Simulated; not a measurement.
# Simulated STM of Ag(310)

Aim: Tersoff-Hamann images and vacuum spectra of Ag(310).

Main program and level: unnamed code; plane-wave DFT, PBE-D3(BJ), built-in PAW, in the first sound run; inputs show where later runs differ.

This is a report of a sequence of runs, with most program output left out.

**1. The starting structure**

The cell holds 14 atoms: 14 Ag. Its edges and angles: a = 4.090 Å, b = 6.467 Å, c = 25.407 Å, α = 90.0°, β = 90.0°, γ = 90.0°. Vacuum lies along c.

As a file:

```cif
data_structure
_symmetry_space_group_name_H-M 'P 1'
_symmetry_Int_Tables_number 1
_cell_length_a 4.0900
_cell_length_b 6.4669
_cell_length_c 25.4069
_cell_angle_alpha 90.000
_cell_angle_beta 90.000
_cell_angle_gamma 90.000
_cell_volume 672.00
loop_
_atom_site_label
_atom_site_type_symbol
_atom_site_fract_x
_atom_site_fract_y
_atom_site_fract_z
_atom_site_occupancy
Ag1 Ag 0.50000 0.90000 0.33455 1
Ag2 Ag 0.00000 0.20000 0.36001 1
Ag3 Ag 0.50000 0.50000 0.38546 1
Ag4 Ag 0.00000 0.80000 0.41091 1
Ag5 Ag 0.50000 0.10000 0.43637 1
Ag6 Ag 0.00000 0.40000 0.46182 1
Ag7 Ag 0.50000 0.70000 0.48727 1
Ag8 Ag 0.00000 0.00000 0.51273 1
Ag9 Ag 0.50000 0.30000 0.53818 1
Ag10 Ag 0.00000 0.60000 0.56363 1
Ag11 Ag 0.50000 0.90000 0.58909 1
Ag12 Ag 0.00000 0.20000 0.61454 1
Ag13 Ag 0.50000 0.50000 0.63999 1
Ag14 Ag 0.00000 0.80000 0.66545 1
```

**2. Relaxation**

The structure is relaxed first, because levels and dipoles at a surface follow the positions of the outer atoms.

Input file input.yaml:

```yaml
crystal:
  lattice:
    - [4.09, 0.0, 0.0]
    - [0.0, 6.46685782, 0.0]
    - [0.0, 0.0, 25.4069151596]
  atoms:
    - { symbol: Ag, position: [0.5, 0.9, 0.3345545867] }
    - { symbol: Ag, position: [0.0, 0.2, 0.3600077272] }
    - { symbol: Ag, position: [0.5, 0.5, 0.3854608677] }
    - { symbol: Ag, position: [0.0, 0.8, 0.4109140082] }
    - { symbol: Ag, position: [0.5, 0.1, 0.4363671487] }
    - { symbol: Ag, position: [0.0, 0.4, 0.4618202892] }
    - { symbol: Ag, position: [0.5, 0.7, 0.4872734297] }
    - { symbol: Ag, position: [0.0, 0.0, 0.5127265703] }
    - { symbol: Ag, position: [0.5, 0.3, 0.5381797108] }
    - { symbol: Ag, position: [0.0, 0.6, 0.5636328513] }
    - { symbol: Ag, position: [0.5, 0.9, 0.5890859918] }
    - { symbol: Ag, position: [0.0, 0.2, 0.6145391323] }
    - { symbol: Ag, position: [0.5, 0.5, 0.6399922728] }
    - { symbol: Ag, position: [0.0, 0.8, 0.6654454133] }
kpoints:
  mp_grid: { grid: [7, 5, 1] }
hamiltonian:
  xc: pbe
  dispersion: d3bj
scf:
  occupations: { method: fermi_dirac, width: 0.1 }
  convergence: { dr2_threshold: 1.0e-08 }
efield:
  axis: 3
  dipole_correction: true
  ramp_position: 0.97
  ramp_width: 0.06
relax:
  f_tol: 0.015
  max_steps: 90
  constraints: [{ sites: [0, 1, 2, 3] }]
output:
  write_potential: true
  write_density: true
  volumetric_format: npy
```

Command:

```
> dft run input.yaml --threads 4 --pin off --max-ram 12288MiB --backend cpu --events-out ev --progress --plain --runs-dir out
```

The job ended after 4.8 min (4 threads of Arm Neoverse N1, shared host; peak memory 2.5 GiB).

Relaxation path:

```csv
step,energy less that of the first step (eV),largest force component (eV/Å)
1,0.0000,0.3311
2,-0.0314,0.0600
3,-0.0324,0.0174
4,-0.0325,0.0021
```

Forces are held to the 2 operations that the run works with; a distortion that breaks them can't arise in this run.

The atoms that moved most (Å):

```csv
atom,dx,dy,dz,length
Ag14,0.000,-0.057,-0.096,0.112
Ag11,0.000,0.035,0.054,0.065
Ag13,0.000,-0.036,-0.038,0.052
Ag12,0.000,-0.004,0.042,0.042
Ag10,0.000,-0.027,-0.019,0.033
Ag9,0.000,-0.025,-0.014,0.029
Ag7,0.000,0.016,0.015,0.022
Ag5,0.000,0.006,-0.016,0.018
```

This step gave:

| Quantity | Value |
| --- | --- |
| energy at zero smearing | -106270.7078 eV |
| work function, upper face | 4.203 eV |
| work function, lower face | 4.161 eV |
| dipole along the normal | -0.006073 e·Å |
| step between the vacuum levels | 0.04155 eV |

The relaxation took 4 steps and lowered the energy by 0.033 eV; the largest force on the free atoms ends at 0.0021 eV/Å.

The work function of the upper face is 4.20 eV.

**3. Images and spectra**

This step: plane-wave DFT, PBE-D3(BJ), built-in PAW; Tersoff-Hamann images.

In the Tersoff-Hamann model the current follows the density of the states between the Fermi level and the bias, at the tip's place. That density is a faint tail, so the mesh is dense, empty bands are added and converged tightly, and narrow windows give the spectrum.

Input file input.yaml:

```yaml
crystal:
  lattice:
    - [4.09, 0.0, 0.0]
    - [0.0, 6.46685782, 0.0]
    - [0.0, 0.0, 25.4069151596]
  atoms:
    - { symbol: Ag, position: [0.5, 0.9, 0.3345545867] }
    - { symbol: Ag, position: [0.0, 0.2, 0.3600077272] }
    - { symbol: Ag, position: [0.5, 0.5, 0.3854608677] }
    - { symbol: Ag, position: [0.0, 0.8, 0.4109140082] }
    - { symbol: Ag, position: [0.5, 0.1009895175, 0.4357177281] }
    - { symbol: Ag, position: [0.0, 0.4010891289, 0.4615919619] }
    - { symbol: Ag, position: [0.5, 0.7023968896, 0.4878749304] }
    - { symbol: Ag, position: [0.0, -0.0015118522, 0.5130824254] }
    - { symbol: Ag, position: [0.5, 0.2960738873, 0.5376329676] }
    - { symbol: Ag, position: [0.0, 0.5958437164, 0.5628844825] }
    - { symbol: Ag, position: [0.5, 0.9054682188, 0.591226238] }
    - { symbol: Ag, position: [0.0, 0.1993074931, 0.6162003593] }
    - { symbol: Ag, position: [0.5, 0.494431594, 0.6385127981] }
    - { symbol: Ag, position: [0.0, 0.7911964958, 0.6616540417] }
kpoints:
  mp_grid: { grid: [14, 10, 1] }
hamiltonian:
  xc: pbe
  dispersion: d3bj
scf:
  occupations: { method: fermi_dirac, width: 0.05 }
  convergence: { dr2_threshold: 1.0e-09 }
  n_extra_bands: 28
efield:
  axis: 3
  dipole_correction: true
  ramp_position: 0.97
  ramp_width: 0.06
output:
  band_densities:
    - { e_range: [-0.05, 0] }
    - { e_range: [-0.4, 0] }
    - { e_range: [-1.2, 0] }
    - { e_range: [0, 0.05] }
    - { e_range: [0, 0.4] }
    - { e_range: [0, 1.2] }
    - { e_range: [-2.0, -1.8] }
    - { e_range: [-1.8, -1.6] }
    - { e_range: [-1.6, -1.4] }
    - { e_range: [-1.4, -1.2] }
    - { e_range: [-1.2, -1.0] }
    - { e_range: [-1.0, -0.8] }
    - { e_range: [-0.8, -0.6] }
    - { e_range: [-0.6, -0.4] }
    - { e_range: [-0.4, -0.2] }
    - { e_range: [-0.2, 0.0] }
    - { e_range: [0.0, 0.2] }
    - { e_range: [0.2, 0.4] }
    - { e_range: [0.4, 0.6] }
    - { e_range: [0.6, 0.8] }
    - { e_range: [0.8, 1.0] }
    - { e_range: [1.0, 1.2] }
    - { e_range: [1.2, 1.4] }
    - { e_range: [1.4, 1.6] }
    - { e_range: [1.6, 1.8] }
    - { e_range: [1.8, 2.0] }
  band_residual_tolerance: 0.0001
  dos: { projected: true, e_range: [-5, 4] }
  write_potential: true
  write_density: true
  volumetric_format: npy
```

Wall time 8 min (4 threads); peak memory 5.9 GiB.

Numbers from this step:

```yaml
energy_at_zero_smearing: -106270.7308 eV
work_function_upper_face: 4.202 eV
work_function_lower_face: 4.160 eV
dipole_along_the_normal: -0.006143 e·Å
decay_constant_at_minus_0p05_v: 1.115 Å⁻¹
decay_constant_at_minus_0p4_v: 1.113 Å⁻¹
decay_constant_at_minus_1p2_v: 1.131 Å⁻¹
decay_constant_at_plus_0p05_v: 1.083 Å⁻¹
decay_constant_at_plus_0p4_v: 1.110 Å⁻¹
decay_constant_at_plus_1p2_v: 0.9815 Å⁻¹
step_between_the_vacuum_levels: 0.04203 eV
```

Tip height over the top atom over a1 and a2. Constant current at the density 2.718e-05 e/Å^3, sample bias +0.05 V.

Ten even steps from '0' (1.82 Å) to '9' (2.94 Å):
```
999988888777666666677788888999
999999888877777777777888899999
999999988887777777778888999999
999999988887777777778888999999
999999888877776667777888899999
999988887776666666667778888999
888887776666555555566667778888
777766665554444444445556666777
555555444333322222333344455555
333333222211111111111222233333
111111111111111111111111111111
000000000000111111100000000000
000000000111111111111100000000
000111111111111111111111111100
111111122222222222222222111111
222222222222222222222222222222
333333333333222222233333333333
444444443333333333333334444444
555555444444333333344444455555
666665555544444444444555556666
777776666655555555555666667777
888877777666655555666677777888
888888877776666666667777888888
```
Columns: a1 from 0 to 0.967; rows upwards: a2 from 0 to 0.978.

Tip height over the top atom over a1 and a2. Constant current at the density 1.778e-04 e/Å^3, sample bias +0.4 V.

Ten even steps from '0' (1.96 Å) to '9' (2.89 Å):
```
888777776665555455556667777788
988888877766665556666777888888
999998888777666666677788889999
999999988877776667777888999999
999999988877777677777888999999
999999988877776667777888999999
999998888777666666677788889999
888888777766666666666777788888
777777766665555555556666777777
666666655555544444555555666666
555555544444444444444444555555
444444333333333333333333344444
333322222222222222222222222333
222222211111111111111111222222
111111111111111111111111111111
111111100000000000000000111111
111111100000000000000000111111
221111110000000000000001111112
222222211110000000001111222222
433333322211111111111222333333
555544443332222222223334444555
666665555444333333344455556666
777777666555444444455566677777
```
Columns: a1 from 0 to 0.967; rows upwards: a2 from 0 to 0.978.

Tip height over the top atom over a1 and a2. Constant current at the density 8.631e-04 e/Å^3, sample bias +1.2 V.

Ten even steps from '0' (1.87 Å) to '9' (2.87 Å):
```
776666655554444444445555666667
888777776665555555556667777788
988888887776666666667778888888
999999888877777777777888899999
999999998888777777788889999999
999999999888888888888899999999
999999999888888888888899999999
999999988888888888888888999999
888888888888777777788888888888
888777777777777777777777777788
777777777666666666666677777777
555556666666666666666666665555
444444555555555555555555544444
333333444444444444444444433333
222222333333333333333333322222
111112222222222222222222221111
111111111111111111111111111111
111111110000000000000001111111
111111110000000000000001111111
222222111100000000000111122222
333333222111100000111122233333
555444433322221112222333444455
666665555444333333344455556666
```
Columns: a1 from 0 to 0.967; rows upwards: a2 from 0 to 0.978.

Tip height over the top atom over a1 and a2. Constant current at the density 1.771e-05 e/Å^3, sample bias -1.2 V.

Values in Å, 12 rows by 16 columns, each cell a mean:
```
4.10 4.09 4.08 4.07 4.05 4.03 4.01 4.00 4.00 4.00 4.02 4.04 4.06 4.07 4.09 4.10
4.18 4.18 4.17 4.15 4.13 4.11 4.10 4.09 4.08 4.09 4.10 4.12 4.14 4.16 4.17 4.18
4.22 4.21 4.20 4.19 4.17 4.15 4.14 4.13 4.13 4.13 4.14 4.16 4.18 4.19 4.21 4.22
4.20 4.20 4.19 4.17 4.16 4.14 4.13 4.12 4.12 4.13 4.14 4.15 4.17 4.18 4.19 4.20
4.14 4.13 4.13 4.12 4.10 4.09 4.08 4.08 4.07 4.08 4.09 4.10 4.11 4.12 4.13 4.13
4.03 4.03 4.03 4.02 4.01 4.00 4.00 4.00 4.00 4.00 4.00 4.01 4.02 4.02 4.03 4.03
3.90 3.90 3.90 3.90 3.90 3.90 3.89 3.89 3.89 3.89 3.90 3.90 3.90 3.90 3.90 3.90
3.79 3.79 3.79 3.79 3.79 3.79 3.79 3.79 3.79 3.79 3.79 3.79 3.79 3.79 3.79 3.79
3.73 3.72 3.72 3.72 3.72 3.72 3.72 3.72 3.72 3.72 3.72 3.72 3.72 3.72 3.72 3.73
3.76 3.76 3.75 3.74 3.73 3.73 3.72 3.72 3.72 3.72 3.72 3.73 3.74 3.75 3.75 3.76
3.87 3.87 3.86 3.84 3.83 3.81 3.80 3.79 3.79 3.80 3.81 3.82 3.84 3.85 3.86 3.87
4.01 4.00 3.99 3.98 3.96 3.94 3.92 3.91 3.91 3.92 3.93 3.95 3.97 3.98 4.00 4.01
```
Columns: a1 from 0 to 0.967; rows upwards: a2 from 0 to 0.978.

Density over a1 and a2. Constant height 4 Å over the top atom, sample bias -1.2 V.

Ten even steps from '_' (0.95 × 1e-5 e/Å³) to '@' (3.02 × 1e-5 e/Å³):
```
++++++++++==========----------------------==========++++++++
**************++++++++==================++++++++************
%%%%%%%%######********++++++++++++++++++********######%%%%%%
@@@@@@@@%%%%%%######**********************######%%%%%%@@@@@@
@@@@@@@@@@@@%%%%%%########**********########%%%%%%@@@@@@@@@@
@@@@@@@@@@@@%%%%%%##########******##########%%%%%%@@@@@@@@@@
@@@@@@@@@@%%%%%%%%########**********########%%%%%%%%@@@@@@@@
%%%%%%%%%%%%########**********************########%%%%%%%%%%
############**********++++++++++++++++++**********##########
******++++++++++++++++++==============++++++++++++++++++****
==========================----------========================
----------------------------::::::--------------------------
::::::::::::::::::::::::::::::::::::::::::::::::::::::::::::
............................................................
____________________________________________________________
____________________________________________________________
____________________________________________________________
____________________________________________________________
____________________________________________________________
..............__________________________________............
::::::::::..........................................::::::::
------------::::::::::::::::::..::::::::::::::::::----------
==============--------------::::::--------------============
```
Columns: a1 from 0 to 0.967; rows upwards: a2 from 0 to 0.978.

Table of local density of states 4 A over the top atom by energy, zero at the Fermi level; values in e/(Å³ eV):

```
energy (eV)  mean over the cell  over Ag (atom 14)
      -1.90              3.5e-6             6.7e-6
      -1.70              2.0e-6             3.8e-6
      -1.50              3.5e-6             6.3e-6
      -1.30              3.7e-6             7.3e-6
      -1.10              6.5e-6             1.3e-5
      -0.90              1.6e-5             2.7e-5
      -0.70              9.9e-6             1.5e-5
      -0.50              1.1e-5             1.7e-5
      -0.30              2.5e-5             4.1e-5
      -0.10              2.0e-5             3.7e-5
      -0.03              2.1e-5             3.1e-5
       0.03              2.4e-5             4.2e-5
       0.10              1.7e-5             3.2e-5
       0.30              1.8e-5             3.2e-5
       0.50              2.5e-5             4.7e-5
       0.70              2.3e-5             3.4e-5
       0.90              4.7e-5             7.1e-5
       1.10              1.1e-4             1.6e-4
       1.30              1.1e-4             1.6e-4
       1.50              1.4e-4             1.8e-4
       1.70              1.4e-4             2.1e-4
       1.90              1.2e-4             2.0e-4
```

States from -0.4 to 0 eV. Planar mean of the window's density against height over the top atom:

| height over the top atom (Å) | planar mean of the window's density (e/Å³) |
| --- | --- |
| 1.50 | 0.00161 |
| 1.75 | 0.00102 |
| 2.00 | 6.3e-4 |
| 2.25 | 3.8e-4 |
| 2.50 | 2.3e-4 |
| 2.75 | 1.4e-4 |
| 3.00 | 8.1e-5 |
| 3.25 | 4.7e-5 |
| 3.50 | 2.7e-5 |
| 3.75 | 1.6e-5 |
| 4.00 | 9.0e-6 |
| 4.25 | 5.2e-6 |
| 4.50 | 2.9e-6 |
| 4.75 | 1.7e-6 |
| 5.00 | 9.4e-7 |
| 5.25 | 5.3e-7 |
| 5.50 | 3.0e-7 |
| 5.75 | 1.7e-7 |
| 6.00 | 9.5e-8 |
| 6.25 | 5.4e-8 |
| 6.50 | 3.0e-8 |
| 6.75 | 1.7e-8 |
| 7.00 | 9.2e-9 |

Projected DOS per atom over height of the atomic layer and energy from the Fermi level. Layers: Ag Ag Ag Ag Ag Ag Ag Ag Ag Ag Ag Ag Ag Ag from below.

Ten even steps from '_' (0.06 states/eV) to '@' (5.48 states/eV), each cell a mean:
```
____________________________
____________________________
____________________________
____________________________
____________________________
____________________________
____________________________
____________________________
____________________________
____________________________
____________________________
____________________________
____________________________
____________________________
____________________________
____________________________
::::::::::::::::::::::::::::
@@%%##******++++******##%%%%
@@##**++====++++====++**##@@
%%**##================##**##
##****++++++****++==++**++**
==++++**++++++++++++**++++++
```
Columns: height of the atomic layer (Å) from 8.5 to 16.8 (not evenly spaced); rows upwards: energy from the Fermi level (eV) from -4.97 to 3.92.

Band density in the cb plane at fractional x = 0.000, with atoms of Ag within 0.2 Å of it.

Ten steps, logarithmic in the rise over the least value, from '0' (0.00 × 1e-3 Å⁻³) to '9' (4.86 × 1e-3 Å⁻³), each cell a mean:
```
01234566666565555558984565555445544321000000
01234556666677555555775665443565554321000000
01223455666799755555666665434797665421000000
01123445566699865445666665435898676431100000
00122344566578765445666666544687776432100000
00112334556666664334677886544567765431100000
00012234456666554445677998555666665421000000
00011234455555445555567987555666654321000000
00012334555554478765555766555666544321000000
00112345555554589975554555556665543211000000
00123456665545689976554444556665543210000000
01124567766444567766544344666665532210000000
01234577787434455665543345688565432110000000
01234676798633445555444444798566432110000000
01235676687644445555544555687666432110000000
01235667766544455558865566667765432210000000
01234567766555555458985566666665543210000000
```
Columns run along c (16.0 Å, from fractional 0.23 to 0.86 of the cell), rows up along b (6.5 Å). Atoms in or near the plane, at fractional coordinates: Ag at (0.36, 0.20), Ag at (0.41, 0.80), Ag at (0.46, 0.40), Ag at (0.51, 0.00), Ag at (0.56, 0.60), Ag at (0.62, 0.20), Ag at (0.66, 0.79).

Band density in the cb plane at fractional x = 0.000, with atoms of Ag within 0.2 Å of it.

Ten steps, logarithmic in the rise over the least value, from '0' (0.00 × 1e-2 Å⁻³) to '9' (4.81 × 1e-2 Å⁻³), each cell a mean:
```
01223455555555555468985555455556654321000000
01223445555566655446655555445556665421000000
01123444555689755544555555445688666432100000
01123344444699865544555555445799666432100000
00122334444577665555555555444677565431100000
00112334444555555555566887544455555321000000
00112233444555555555568998544555554321000000
00012234445555555555567987555555443211000000
00012334555555567765555665555554432210000000
00112345555555579975555555555554432110000000
00112455665555689975555555555655432110000000
00123456666555566755555555566665432100000000
00123566688544445555555544787665432100000000
00123565798644445555555545898665432110000000
01123455687544445555555544687665432210000000
01123455554444455557776554455565543210000000
01223455555445555469986655455566554321000000
```
Columns run along c (16.0 Å, from fractional 0.23 to 0.86 of the cell), rows up along b (6.5 Å). Atoms in or near the plane, at fractional coordinates: Ag at (0.36, 0.20), Ag at (0.41, 0.80), Ag at (0.46, 0.40), Ag at (0.51, 0.00), Ag at (0.56, 0.60), Ag at (0.62, 0.20), Ag at (0.66, 0.79).

Band density in the cb plane at fractional x = 0.000, with atoms of Ag within 0.2 Å of it.

Ten steps, logarithmic in the rise over the least value, from '0' (0.00 Å⁻³) to '9' (0.13 Å⁻³), each cell a mean:
```
01123445554455555558985554445555554321000000
01123444545566555556665544444555665321000000
00123344445689755555555544445787665421000000
00122334444699855555555554445798665421000000
00112233444577665555555655445677665421000000
00011233344555555555556887544555654321000000
00011223344555555555568998544555554321000000
00011223444455555555567997544555443210000000
00011233445555568765556665445554432210000000
00012234555555579975555555555554432110000000
00012345555555689965555555555554322100000000
00113456665455567755554445565554322100000000
00123466688544555555554445787555421100000000
00123466799644455555554444798555422100000000
00123455687544445555555544687655432100000000
01123455555444445557865554555555432110000000
01123455554444455568985555555555543210000000
```
Columns run along c (16.0 Å, from fractional 0.23 to 0.86 of the cell), rows up along b (6.5 Å). Atoms in or near the plane, at fractional coordinates: Ag at (0.36, 0.20), Ag at (0.41, 0.80), Ag at (0.46, 0.40), Ag at (0.51, 0.00), Ag at (0.56, 0.60), Ag at (0.62, 0.20), Ag at (0.66, 0.79).

By hand: a state at energy E under a flat barrier decays with κ = 0.512 √(barrier in eV) Å⁻¹. For the window at +0.05 V the mean barrier is 4.20 − (+0.03) = 4.18 eV, so κ = 1.05 Å⁻¹ for states at the zone centre; the fit gives 1.08 Å⁻¹. It is larger, as for states with momentum along the surface, which decay faster.

Over the biases and setpoints the corrugation runs from 0.52 to 1.1 Å.

(Continued in part 2 of 2.)

[Logs are printed without paths, hosts, clocks, repeated set-up lines and the standing remarks that a program may print on its own settings, such as how far it seeks lower states.]

[Hosts, paths, dates, database ids (printed as entryN), source tags and the programs' standing remarks are cut or masked in the printed files.]
